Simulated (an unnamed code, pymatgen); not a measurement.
# VCuS3: calculated diffraction lines

Space group Pm-3m (no. 221), a = 4.4869 Å.

```csv
site,atom,x,y,z
1a,Cu,0,0,0
1b,V,1/2,1/2,1/2
3c,S,0,1/2,1/2
```

The structure is made up (other elements in a known structure type) and was relaxed with DFT (PBEsol) in that symmetry; it need not be stable.

Q: Which lines appear with Cu Kα1 X-rays, λ = 1.54056 Å between 5° and 105°, and how strong are they (lines of intensity 0.5 or more; no thermal factor)?

| 2θ (°) | d (Å) | I | hkl |
| --- | --- | --- | --- |
| 19.770 | 4.4869 | 4.7 | 100 |
| 28.101 | 3.1727 | 84.8 | 110 |
| 34.596 | 2.5905 | 61.0 | 111 |
| 40.161 | 2.2435 | 100.0 | 200 |
| 45.147 | 2.0066 | 0.8 | 210 |
| 49.733 | 1.8318 | 33.7 | 211 |
| 58.099 | 1.5864 | 61.2 | 220 |
| 65.759 | 1.4189 | 13.3 | 310 |
| 69.413 | 1.3529 | 20.7 | 311 |
| 72.981 | 1.2953 | 19.9 | 222 |
| 79.933 | 1.1992 | 14.1 | 321 |
| 86.737 | 1.1217 | 9.6 | 400 |
| 93.495 | 1.0576 | 7.0 | 411, 330 |
| 96.887 | 1.0294 | 10.1 | 331 |
| 100.303 | 1.0033 | 30.7 | 420 |

The strongest lines are 200 at 40.16°, 110 at 28.10° and 220 at 58.10°. Calculated with pymatgen: kinematic powder X-ray diffraction, neutral independent atoms without anomalous dispersion, Lorentz-polarisation factor of an unpolarised beam without monochromator.

Intensity goes as |F|² × multiplicity × Lorentz-polarisation factor, with F = Σ f exp(−B s²) × Σ exp 2πi(hx + ky + lz) over the elements, s = sin θ/λ (f in electrons):

| hkl | s (Å⁻¹) | Cu: f·T × phase sum | V: f·T × phase sum | S: f·T × phase sum | abs F | m | LP | I |
| --- | --- | --- | --- | --- | --- | --- | --- | --- |
| 200 | 0.223 | 22.70 × (1.00) | 16.27 × (1.00) | 10.54 × (3.00) | 70.6 | 6 | 14.3 | 100.0 |
| 100 | 0.111 | 26.71 × (1.00) | 20.05 × (-1.00) | 13.82 × (-1.00) | 7.2 | 6 | 64.9 | 4.7 |
| 220 | 0.315 | 19.29 × (1.00) | 13.60 × (1.00) | 8.80 × (3.00) | 59.3 | 12 | 6.2 | 61.2 |

For 200, |F| is 100 % of what all atoms in phase would give; for 100 it is 8 %.

Q: Which lines appear with neutrons of λ = 2.52 Å between 5° and 80°, and how strong are they (all lines; no thermal factor)?

| 2θ (°) | d (Å) | I | hkl |
| --- | --- | --- | --- |
| 32.618 | 4.4869 | 20.4 | 100 |
| 46.798 | 3.1727 | 15.6 | 110 |
| 58.207 | 2.5905 | 100.0 | 111 |
| 68.337 | 2.2435 | 54.1 | 200 |
| 77.794 | 2.0066 | 20.1 | 210 |

The strongest lines are 111 at 58.21°, 200 at 68.34° and 100 at 32.62°. Calculated with pymatgen: kinematic powder neutron diffraction, constant wavelength, bound coherent scattering lengths of natural elements, Lorentz factor 1/(sin² θ cos θ), nuclear scattering alone.

Scattering powers: Cu Z = 29, b = 7.718 fm, V Z = 23, b = -0.3824 fm and S Z = 16, b = 2.847 fm. V scatters neutrons with a negative length.

Among the lines of one family that both lists hold, without thermal factors and against the in-phase sum, |F| of 111 gains most on going from X-rays to neutrons (I = 61.0 with X-rays, 100.0 with neutrons) and that of 110 loses most (84.8 and 15.6); the two scales and wavelengths differ, so compare d, not 2θ.

What the underlying runs cost (VCuS3), all on 4 threads of Intel Xeon at 2.60GHz (Ice Lake), shared host:

| program | run | level | atoms | k-mesh | cutoff | wall time |
| --- | --- | --- | --- | --- | --- | --- |
| pymatgen | X-ray powder pattern | – | – | – | – | 1.3 s |
| pymatgen | neutron powder pattern | – | – | – | – | 1.2 s |
| unnamed code | cell relaxation | PBEsol, spin-polarised | 5 | 6×6×6 | 420 eV | 15 s |

[Logs are printed without paths, hosts, clocks, repeated set-up lines and the standing remarks that a program may print on its own settings, such as how far it seeks lower states.]

[A formula made up here can match a known compound.]
